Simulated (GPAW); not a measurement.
Computed results, one entry a study.

```json
{"subject": "Work function of Al2SSe monolayer at several levels", "lattice_ang": [[3.6809, 0.0, 0.0], [-1.8405, 3.1878, 0.0], [0.0, 0.0, 18.8281]], "atoms": [["Se", 0.3333, 0.6667, 0.3718], ["Al", 1.0, 1.0, 0.4361], ["Al", 0.0, 0.0, 0.5738], ["S", 0.3333, 0.6667, 0.6282]], "method": "GPAW, PAW setups; slab in vacuum (and 2 further levels or steps)", "program": "GPAW 26.7.0", "settings_of_one_run": "mode pw, cutoff 400 eV, PBE, k mesh (9, 9), fermi-dirac smearing, smearing width 0.05 eV, nbands 200, dipole on, probe 4.8 Å, vac 7 Å", "cost": "9 runs, 11 min in all on 1 thread of Arm Neoverse V1, shared host (the runs of this entry)", "notes": "The levels nearest the Fermi level on the mesh lie 2.08 eV apart, so the slab is gapped there: the smearing puts the Fermi level inside the gap, and from either face the ionisation energy is the work function plus 1.1 eV. Both are Kohn-Sham levels on the mesh, and semilocal gaps are too small, so the affinity tends to come out too large and the ionisation energy too small. Work functions of a gapped slab move with the place of the Fermi level in the gap; over the runs without a planted fault the highest filled level on the mesh lies 5.89 (lcao) to 6.49 eV (vdW-DF2) under the upper vacuum level. The layer’s cell and atoms come from the relaxation; spin-orbit coupling and temperature are left out.", "results": {"work_function_upper_and_lower_face_fermi_level_placed_in_the_gap_by_the_smearing": "4.979 and 4.903 eV", "ionisation_energy_from_the_upper_face_highest_filled_level_on_the_mesh": "6.05 eV", "electron_affinity_from_the_upper_face_lowest_empty_kohn_sham_level_on_the_mesh": "3.97 eV", "dipole_along_the_normal": "-0.00489 e Å"}}
```

[Logs are printed without paths, hosts, clocks, repeated set-up lines and the standing remarks that a program may print on its own settings, such as how far it seeks lower states.]

[Hosts, paths, dates, database ids (printed as entryN), source tags and the programs' standing remarks are cut or masked in the printed files.]
